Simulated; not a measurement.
# F-CC-F chair bilayer (AA) in a perpendicular field

Aim: how the F-CC-F chair bilayer (AA) screens a field along its normal, and what the field does to its bands. A positive field points along +c.

Calculated with an electronic-structure code; plane-wave DFT, PBE-D3(BJ), built-in PAW.

## Step 1: Starting point

The cell holds 8 atoms: 4 F and 4 C. Its edges and angles: a = 2.508 Å, b = 2.508 Å, c = 49.033 Å, α = 90.0°, β = 90.0°, γ = 120.0°. Regions: layer 1: F-CC-F chair, 4 atoms (2 F and 2 C); layer 2: F-CC-F chair, 4 atoms (2 F and 2 C). Vacuum lies along c.

## Step 2: Relaxation

The starting cell is a guess, so the in-plane lattice and the atoms are relaxed first, with the slab cut off from its images along the normal.

Input file input.yaml:

```yaml
crystal:
  lattice:
    - [2.508, 0.0, 0.0]
    - [-1.254, 2.1719917127, 0.0]
    - [0.0, 0.0, 49.0333333347]
  atoms:
    - { symbol: F, position: [0.6666666667, 0.3333333333, 0.407885792] }
    - { symbol: C, position: [0.6666666667, 0.3333333333, 0.4350101972] }
    - { symbol: C, position: [0.3333333333, 0.6666666667, 0.4453433039] }
    - { symbol: F, position: [0.3333333333, 0.6666666667, 0.4724677091] }
    - { symbol: F, position: [0.6666666667, 0.3333333333, 0.5275322909] }
    - { symbol: C, position: [0.6666666667, 0.3333333333, 0.5546566961] }
    - { symbol: C, position: [0.3333333333, 0.6666666667, 0.5649898028] }
    - { symbol: F, position: [0.3333333333, 0.6666666667, 0.592114208] }
  periodic: [true, true, false]
kpoints:
  mp_grid: { grid: [18, 18, 1] }
hamiltonian:
  xc: pbe
  dispersion: d3bj
scf:
  occupations: { method: fermi_dirac, width: 0.05 }
  convergence: { dr2_threshold: 1.0e-09 }
relax:
  f_tol: 0.004
  max_steps: 90
  cell: {}
output:
  write_potential: true
  write_density: true
  volumetric_format: npy
```

Run with:

```bash
$ dft run input.yaml --threads 2 --pin off --max-ram 3072MiB --backend cpu --events-out ev --progress --plain --runs-dir out
```

Numbers of over 12 decimals in the logs are rounded to 6 here.

Output:

```text
Warning: relax.cell: scf.convergence.dr2_threshold = 1e-9 eV is looser than the 2.20831122508e-10 eV advised for a relaxation that steers and ends on the stress (1e-10 eV for each atom of the cell: 8, times the square of relax.cell.stress_2d_tol = 0.05 N/m over 19.0 Å (the atoms' height at the walk's start and 5 Å past either face), 2.627e-2 GPa, over a crystal's default 0.05). What an SCF threshold leaves in a stress goes as its square root, and in the free energy as the threshold itself, and one threshold admits the most on a small cell: [figures from the program's tests cut] Set scf.convergence.dr2_threshold to 2.20831122508e-10 eV or tighter. [rest of the remark cut]
Engine: dft, x86_64-unknown-linux-gnu
Pseudopotentials: kind: paw
Pseudopotential: F, paw, valence charge 7, recommended cutoff 420 eV (normal), F.paw
Pseudopotential: C, paw, valence charge 4, recommended cutoff 420 eV (normal), C.paw
Functional definition: PBE
  parameter kappa = 0.804
  parameter beta = 0.066725
  exchange = pbe_x(kappa = kappa, mu = beta*pi^2/3)
  correlation = pbe_c(beta = beta)
Crystal: 8 atoms, lattice volume = 267.102 Å³
Basis set: ecut = 420 eV, 5233 PW (Γ), exchange–correlation on 36×36×720 points (8 copies of the dense FFT grid, shifted against one another)
Bands: 30, of which v1, the nominal top of the filled ones, is band 22 counted from 1 (21 counted from 0)
Symmetry: 12 space group operations
Space group: P-3m1 (ITA 164), of the structure as read, at distance tolerance 6.4e-5 Å
k-points: 37 of 324
Non-local potential: F, projectors of the file, l = 0: 2, l = 1: 2, l = 2: 1
Non-local potential: C, projectors of the file, l = 0: 2, l = 1: 2, l = 2: 1
PAW form: soft (Blöchl's): semilocal exchange-correlation on the pseudo side does not see the compensation charge
PAW one-centre angular grid: F, 110 points (default); XC on 64 Gauss nodes
PAW one-centre angular grid: C, 110 points (default); XC on 64 Gauss nodes
Initial density: superposition of atomic densities (neutral atoms: chi_scale 0, normalization atom), corrected by the library's trained network
Initial wavefunctions: pseudopotential atomic-orbital guess
Functional: x = pbe(κ = 0.804, μ = 0.219515), c = pbe(β = 0.066725)
SCF iter   1: F=—  HF=-4232.880033 eV  |F-HF|=—  |Δ(HF+E_count)|=         —  Δρ=4.64e-3  dr2=2.27e-2  ethr=1.77e-3  ⟨swp⟩=12.8  Hψ=8721  notcnv=0  defer=37
preconditioner: auto → Resta (q_TF=auto, 2.020 Å⁻¹)  ε∞=1.6  [insulator: Δε(μ)=3.167 eV  Ē_g=19.320 eV  σ=0.050 eV  W_gap=1.00  n_scr=30 (ndim 8)  ℏωp=15.1 eV  f_vac=0.760  D(μ)=0.00/eV (n_scr^D=0)  ε∞_Penn≈1.6  vacuum switching on, ρ_ref=2.7e-2 e/Å³]
SCF iter   2: F=—  HF=-4232.878167 eV  |F-HF|=—  |Δ(HF+E_count)|=   1.87e-3  Δρ=2.20e-3  dr2=5.09e-3  ethr=5.15e-5  ⟨swp⟩=4.3  Hψ=3098  notcnv=0  defer=111
SCF iter   3: F=—  HF=-4232.878692 eV  |F-HF|=—  |Δ(HF+E_count)|=   5.25e-4  Δρ=8.22e-4  dr2=1.10e-3  ethr=1.16e-5  ⟨swp⟩=2.9  Hψ=2201  notcnv=0  defer=110
SCF iter   4: F=—  HF=-4232.879099 eV  |F-HF|=—  |Δ(HF+E_count)|=   4.07e-4  Δρ=9.05e-5  dr2=1.20e-5  ethr=2.50e-6  ⟨swp⟩=4.2  Hψ=2569  notcnv=0  defer=110
SCF iter   5: F=—  HF=-4232.879135 eV  |F-HF|=—  |Δ(HF+E_count)|=   3.63e-5  Δρ=5.71e-5  dr2=9.34e-6  ethr=2.73e-8  ⟨swp⟩=3.6  Hψ=2819  notcnv=0  defer=116
SCF iter   6: F=—  HF=-4232.879133 eV  |F-HF|=—  |Δ(HF+E_count)|=   2.49e-6  Δρ=1.66e-5  dr2=5.57e-7  ethr=2.12e-8  ⟨swp⟩=2.3  Hψ=1624  notcnv=0  defer=116
SCF iter   7: F=—  HF=-4232.879075 eV  |F-HF|=—  |Δ(HF+E_count)|=   5.82e-5  Δρ=5.52e-6  dr2=3.77e-8  ethr=1.26e-9  ⟨swp⟩=3.5  Hψ=2269  notcnv=0  defer=116
SCF iter   8: F=—  HF=-4232.879075 eV  |F-HF|=—  |Δ(HF+E_count)|=   1.01e-7  Δρ=1.35e-6  dr2=4.10e-9  ethr=8.57e-11  ⟨swp⟩=3.1  Hψ=2261  notcnv=0  defer=116
SCF iter   9: F=-4232.879075 eV  HF=-4232.879075 eV  |F-HF|=1.86e-10  |Δ(HF+E_count)|=  6.46e-10  Δρ=4.76e-7  dr2=2.62e-10  ethr=2.27e-12  ⟨swp⟩=11.3  Hψ=8478  notcnv=0
SCF 1 converged in 9 iterations: F = -4232.879075 eV  dr2 = 2.62e-10
  greatest PAW one-centre occupation: 0.935 electrons in one spin orbital (limit 2), on the F atom at site 4 (counted from 0), in its partial waves of l = 0
relax step   1: F+E_penalty+E_count = -4232.87907474 eV  Δ(F+E_penalty+E_count) = +0.000e0 eV  max|allowed force component| = 1.755e0 eV/Å  Δτ_max = 0.0000 Å  P = +22.242 N/m  Ω = 267.102 Å³  fix = [c, alpha, beta]  reactions: c +0.000 N/m  (9 SCF iters, accepted)
Crystal: 8 atoms, lattice volume = 279.014 Å³
Basis set: ecut = 420 eV, 5593 PW (Γ), exchange–correlation on 36×36×720 points (8 copies of the dense FFT grid, shifted against one another)
Initial density: handed on by an earlier stage of this run
Initial wavefunctions: those handed on with the density
iter 1 solved again at ethr=1.89e-4 eV; its pass at ethr=3.10e-3 eV (dr2=8.33e-2 eV) is discarded
SCF iter   1: F=—  HF=-4233.192669 eV  |F-HF|=—  |Δ(HF+E_count)|=         —  Δρ=6.70e-3  dr2=8.41e-2  ethr=1.89e-4  ⟨swp⟩=3.9  Hψ=7811  notcnv=0  defer=10
preconditioner: auto → Resta (q_TF=auto, 2.005 Å⁻¹)  ε∞=1.6  [insulator: Δε(μ)=3.067 eV  Ē_g=18.832 eV  σ=0.050 eV  W_gap=1.00  n_scr=30 (ndim 8)  ℏωp=14.7 eV  f_vac=0.762  D(μ)=0.00/eV (n_scr^D=0)  ε∞_Penn≈1.6  vacuum switching on, ρ_ref=2.6e-2 e/Å³]
SCF iter   2: F=—  HF=-4233.169483 eV  |F-HF|=—  |Δ(HF+E_count)|=   2.32e-2  Δρ=2.90e-3  dr2=9.24e-3  ethr=1.89e-4  ⟨swp⟩=4.6  Hψ=2324  notcnv=0  defer=14
SCF iter   3: F=—  HF=-4233.169153 eV  |F-HF|=—  |Δ(HF+E_count)|=   3.29e-4  Δρ=1.16e-3  dr2=1.70e-3  ethr=2.10e-5  ⟨swp⟩=2.9  Hψ=2624  notcnv=0  defer=19
SCF iter   4: F=—  HF=-4233.168958 eV  |F-HF|=—  |Δ(HF+E_count)|=   1.96e-4  Δρ=3.51e-4  dr2=1.50e-4  ethr=3.87e-6  ⟨swp⟩=3.1  Hψ=2182  notcnv=0  defer=21
SCF iter   5: F=—  HF=-4233.169011 eV  |F-HF|=—  |Δ(HF+E_count)|=   5.36e-5  Δρ=8.84e-5  dr2=1.96e-5  ethr=3.41e-7  ⟨swp⟩=3.2  Hψ=2363  notcnv=0  defer=21
SCF iter   6: F=—  HF=-4233.169034 eV  |F-HF|=—  |Δ(HF+E_count)|=   2.25e-5  Δρ=3.58e-5  dr2=3.08e-6  ethr=4.46e-8  ⟨swp⟩=3.1  Hψ=2180  notcnv=0  defer=21
SCF iter   7: F=—  HF=-4233.168976 eV  |F-HF|=—  |Δ(HF+E_count)|=   5.80e-5  Δρ=1.04e-5  dr2=1.68e-7  ethr=7.00e-9  ⟨swp⟩=3.0  Hψ=2052  notcnv=0  defer=21
SCF iter   8: F=—  HF=-4233.168976 eV  |F-HF|=—  |Δ(HF+E_count)|=   1.63e-7  Δρ=3.52e-6  dr2=1.23e-8  ethr=3.83e-10  ⟨swp⟩=2.9  Hψ=2261  notcnv=0  defer=22
SCF iter   9: F=-4233.168976 eV  HF=-4233.168976 eV  |F-HF|=1.54e-10  |Δ(HF+E_count)|=   1.75e-8  Δρ=5.18e-7  dr2=3.46e-10  ethr=2.27e-12  ⟨swp⟩=9.5  Hψ=9545  notcnv=0
SCF 2 converged in 9 iterations: F = -4233.168976 eV  dr2 = 3.46e-10
[...]
relax step   6: F+E_penalty+E_count = -4233.21339992 eV  Δ(F+E_penalty+E_count) = -1.124e-4 eV  max|allowed force component| = 3.262e-3 eV/Å  Δτ_max = 0.0003 Å  P = +0.011 N/m  Ω = 284.555 Å³  energy of the carried Pulay correction = -3.331e-2 eV  fix = [c, alpha, beta]  reactions: c +0.000 N/m  (6 SCF iters, accepted)
relax step   7: F+E_penalty+E_count = -4233.26614437 eV  Δ(F+E_penalty+E_count) = -5.274e-2 eV  max|allowed force component| = 9.238e-3 eV/Å  Δτ_max = 0.0000 Å  P = +1.913 N/m  Ω = 284.555 Å³  fix = [c, alpha, beta]  reactions: c +0.000 N/m  stress off target by 1.91e0 N/m on what of the cell is left free  SCF on the basis re-selected at this cell (its energy is not comparable with the rows above)  (7 SCF iters)
relax step   8: F+E_penalty+E_count = -4233.26521227 eV  Δ(F+E_penalty+E_count) = +9.321e-4 eV  max|allowed force component| = 4.273e-4 eV/Å  Δτ_max = 0.0013 Å  P = +0.226 N/m  Ω = 286.290 Å³  energy of the carried Pulay correction = -3.285e-3 eV  fix = [c, alpha, beta]  reactions: c +0.000 N/m  (8 SCF iters, accepted)
relax step   9: F+E_penalty+E_count = -4233.26479108 eV  Δ(F+E_penalty+E_count) = +4.212e-4 eV  max|allowed force component| = 1.074e-4 eV/Å  Δτ_max = 0.0005 Å  P = +0.003 N/m  Ω = 286.524 Å³  energy of the carried Pulay correction = -3.741e-3 eV  fix = [c, alpha, beta]  reactions: c +0.000 N/m  (7 SCF iters, accepted)
relax step  10: F+E_penalty+E_count = -4233.26867750 eV  Δ(F+E_penalty+E_count) = -3.886e-3 eV  max|allowed force component| = 5.584e-4 eV/Å  Δτ_max = 0.0000 Å  P = +0.056 N/m  Ω = 286.524 Å³  fix = [c, alpha, beta]  reactions: c +0.000 N/m  stress off target by 5.61e-2 N/m on what of the cell is left free  SCF on the basis re-selected at this cell (its energy is not comparable with the rows above)  (5 SCF iters)
relax step  11: F+E_penalty+E_count = -4233.26857220 eV  Δ(F+E_penalty+E_count) = +1.053e-4 eV  max|allowed force component| = 3.639e-5 eV/Å  Δτ_max = 0.0002 Å  P = +0.000 N/m  Ω = 286.583 Å³  energy of the carried Pulay correction = -1.074e-4 eV  fix = [c, alpha, beta]  reactions: c +0.000 N/m  (6 SCF iters, accepted)
iter 1 solved again at ethr=1.72e-7 eV; its pass at ethr=3.10e-3 eV (dr2=7.57e-5 eV) is discarded
SCF iter   1: F=—  HF=-4233.268637 eV  |F-HF|=—  |Δ(HF+E_count)|=         —  Δρ=1.95e-6  dr2=1.95e-9  ethr=1.72e-7  ⟨swp⟩=5.8  Hψ=13228  notcnv=0
eigensolver tolerance schedule: the retry pair's looser diagonalisation over-reported the residual by 38858.90 of it (diagonalisation noise at an unbounded share of the residual, at the tolerance the schedule requests for it); recorded, not acted on — ethr = c·dr2/N_el stays at c = 1.0e-1
preconditioner: auto → Resta (q_TF=auto, 1.996 Å⁻¹)  ε∞=1.6  [insulator: Δε(μ)=3.090 eV  Ē_g=18.420 eV  σ=0.050 eV  W_gap=1.00  n_scr=30 (ndim 8)  ℏωp=14.5 eV  f_vac=0.760  D(μ)=0.00/eV (n_scr^D=0)  ε∞_Penn≈1.6  vacuum switching on, ρ_ref=2.5e-2 e/Å³]
SCF iter   2: F=—  HF=-4233.268679 eV  |F-HF|=—  |Δ(HF+E_count)|=   4.23e-5  Δρ=7.39e-7  dr2=3.67e-10  ethr=2.27e-12  ⟨swp⟩=18.5  Hψ=13568  notcnv=0
SCF iter   3: F=-4233.268679 eV  HF=-4233.268679 eV  |F-HF|=2.39e-10  |Δ(HF+E_count)|=  4.74e-10  Δρ=3.75e-7  dr2=8.08e-11  ethr=1.00e-12  ⟨swp⟩=7.7  Hψ=7434  notcnv=0
SCF 12 converged in 3 iterations: F = -4233.268679 eV  dr2 = 8.08e-11
relax step  12: F+E_penalty+E_count = -4233.26867936 eV  Δ(F+E_penalty+E_count) = -1.072e-4 eV  max|allowed force component| = 6.700e-5 eV/Å  Δτ_max = 0.0000 Å  P = +0.001 N/m  Ω = 286.583 Å³  fix = [c, alpha, beta]  reactions: c +0.000 N/m  stress off target by 1.30e-3 N/m on what of the cell is left free  SCF on the basis re-selected at this cell (its energy is not comparable with the rows above)  (3 SCF iters)
basis re-selected at this cell: Δ(F+E_penalty+E_count) = -1.072e-4 eV, ΔP = +0.001 N/m vs the last step (what re-selecting the basis moved, of the pressure what is left beyond the Pulay correction that the steps carried, after the strain that the cell walked since its last selection, with what the two solves' SCF thresholds leave and, on support functions, any second-order correction that the steps lacked; it is no m [...]
WARN: The output density's exchange-correlation potential varies sharply where the density is thin. Do not read a vacuum level from v_tot or v_xc, or from such a field of the output density. On a cell that repeats whose density bears no net charge and no dipole along the vacuum's axis use v_es (v_loc + v_h of the components); under efield.dipole_correction with no amplitude use v_es + v_field, which holds any externa [...]
SCF converged after 3 iterations
Free energy (F): -4233.268679 eV
Harris-Foulkes:  -4233.268679 eV  (|F-HF|=2.39e-10)
Internal energy: -4233.268679 eV  (E = F + TS)
E sigma→0 (E₀):  -4233.268679 eV
Fermi energy:    -6.105242 eV
--- Per-component energies (eV) ---
  E_band       = -764.588981
  E_kinetic    = 1183.141641
  E_local      = -257546.549772  (includes V_loc(G=0)·N_el)
  E_nonlocal   = 399.047183
  E_hartree    = 128066.104101
  E_xc         = -508.206666
  E_vxc        = -643.418349  (∫ρ·V_xc dr)
  E_paw        = -1197.472534  (= ΣΔE_a)
  E_vpaw       = -289.025285  (= ΣTr[D̂ρ^β])
  E_aug_tail   = 0.008284  (compensation charges beyond the density's cutoff)
  E_ewald      = 125371.304238
  E_disp       = -0.645155  (pairwise vdW)
  E_smearing   = -0.000000  (= −TS)
  E_closure    = 0.000000  (closes the sum)
  Σ components = -4233.268679   (vs F -4233.268679, Δ=0.00e0)
--- Forces (eV/Å), atoms counted from 1 ---
  atom   1  F      0.00000000    -0.00000000     0.00004238
  atom   2  C      0.00000000     0.00000000    -0.00006700
  atom   3  C      0.00000000    -0.00000000     0.00005896
  atom   4  F      0.00000000     0.00000000    -0.00005987
  atom   5  F      0.00000000    -0.00000000     0.00005987
  atom   6  C      0.00000000     0.00000000    -0.00005896
  atom   7  C      0.00000000    -0.00000000     0.00006700
  atom   8  F      0.00000000     0.00000000    -0.00004238
  max |Σ_I F_I| component: 8.10e-17 eV/Å
--- 2D stress c σ (N/m, compression-positive) ---
        0.001299       0.000000       0.000000
        0.000000       0.001299       0.000000
        0.000000       0.000000       0.000000
  P = ½ c Tr σ = 0.0013 N/m
--- Band table (eV; the first three rows and the last of 37) ---
  k-point 0: bands = [... 18 lower, -7.6989, -7.6989, -7.6929, -7.6929, -4.6029, -4.3317, -0.2935, -0.2935, ... 4 higher]
  k-point 1: bands = [... 18 lower, -7.9193, -7.9124, -7.7769, -7.7698, -4.4246, -4.1515, -0.2774, -0.2699, ... 4 higher]
  k-point 2: bands = [... 18 lower, -8.4587, -8.4520, -7.9771, -7.9678, -4.0075, -3.7408, -0.2264 (-0.2264°), -0.1927 (-0.1927°), ... 4 higher]
  k-point 36: bands = [... 18 lower, -11.3289, -11.3289, -10.7333, -10.6639, 1.2291, 1.2291, 1.2861, 1.2861, ... 4 higher]
  ° read free of the cell's end (the report's vacuum.weakly_bound_levels)
--- Relaxed structure (9 steps of the walk, 9 accepted, 3 SCFs on fresh bases) ---
  F+E_penalty+E_count = -4233.26867936 eV   max|allowed force component| = 6.700e-5 eV/Å   (the final SCF, on the basis selected at the relaxed cell)
  cell:  # Å, volume = 286.5831 Å³
    - [2.597851, 0, 0]
    - [-1.298926, 2.249805, 0]
    - [0, 0, 49.0333333347]
  atoms:
    - { symbol: F, position: [0.666667, 0.333333, 0.406455] }
    - { symbol: C, position: [0.666667, 0.333333, 0.434425] }
    - { symbol: C, position: [0.333333, 0.666667, 0.444462] }
    - { symbol: F, position: [0.333333, 0.666667, 0.472426] }
    - { symbol: F, position: [0.666667, 0.333333, 0.527574] }
    - { symbol: C, position: [0.666667, 0.333333, 0.555538] }
    - { symbol: C, position: [0.333333, 0.666667, 0.565575] }
    - { symbol: F, position: [0.333333, 0.666667, 0.593545] }
```

Run time: 5.3 min. Hardware: 2 threads of Intel Xeon at 2.50GHz (Skylake/Cascade Lake), shared host; peak memory 0.67 GiB; 9.2 min of CPU time.

The steps of the relaxation:

```tsv
step	energy less that of the first step (eV)	largest force component (eV/Å)	volume (Å³)
1	0.0000	1.7545	267.10
2	-0.2899	0.8312	279.01
3	-0.3344	0.1545	283.75
4	-0.3335	0.0256	284.92
5	-0.3342	0.0101	284.61
6	-0.3343	0.0033	284.55
7*	-0.3871	0.0092	284.55
8	-0.3861	0.0004	286.29
9	-0.3857	0.0001	286.52
10*	-0.3896	0.0006	286.52
11	-0.3895	0.0000	286.58
12*	-0.3896	0.0001	286.58
```

Relaxation steps marked * repeat the geometry before them on a plane-wave basis chosen anew for their cell, so energy and pressure can jump there.

Forces are held to the 12 operations that the run works with; a distortion that breaks them can't arise in this run.

```tsv
cell as run	before	after	change
a (Å)	2.508	2.598	+3.6 %
b (Å)	2.508	2.598	+3.6 %
```

The atoms that moved most (Å, along periodic axes as changes of fractional coordinates times the final cell, across vacuum about the mean position):

```tsv
atom	dx	dy	dz	length
F8	0.000	0.000	0.070	0.070
F1	0.000	0.000	-0.070	0.070
C3	0.000	0.000	-0.043	0.043
C6	0.000	0.000	0.043	0.043
C2	0.000	0.000	-0.029	0.029
C7	0.000	0.000	0.029	0.029
```

The relaxed structure:

```cif
data_structure
_symmetry_space_group_name_H-M 'P 1'
_symmetry_Int_Tables_number 1
_cell_length_a 2.5979
_cell_length_b 2.5979
_cell_length_c 49.0333
_cell_angle_alpha 90.000
_cell_angle_beta 90.000
_cell_angle_gamma 120.000
_cell_volume 286.58
loop_
_atom_site_label
_atom_site_type_symbol
_atom_site_fract_x
_atom_site_fract_y
_atom_site_fract_z
_atom_site_occupancy
F1 F 0.66667 0.33333 0.40646 1
C2 C 0.66667 0.33333 0.43443 1
C3 C 0.33333 0.66667 0.44446 1
F4 F 0.33333 0.66667 0.47243 1
F5 F 0.66667 0.33333 0.52757 1
C6 C 0.66667 0.33333 0.55554 1
C7 C 0.33333 0.66667 0.56557 1
F8 F 0.33333 0.66667 0.59354 1
```

This step gave:

```yaml
gap_on_the_k_mesh: 3.090 eV
```

The lattice constant a goes from 2.508 to 2.598 Å.

(Continued in part 2 of 2.)

[Logs are printed without paths, hosts, clocks, repeated set-up lines and the standing remarks that a program may print on its own settings, such as how far it seeks lower states.]

[Hosts, paths, dates, database ids (printed as entryN), source tags and the programs' standing remarks are cut or masked in the printed files.]

[Maps of the electrostatic potential energy from the program leave out the sawtooth potential of an applied field or a dipole correction, so their vacuum need not be flat; planar profiles and work functions include it.]
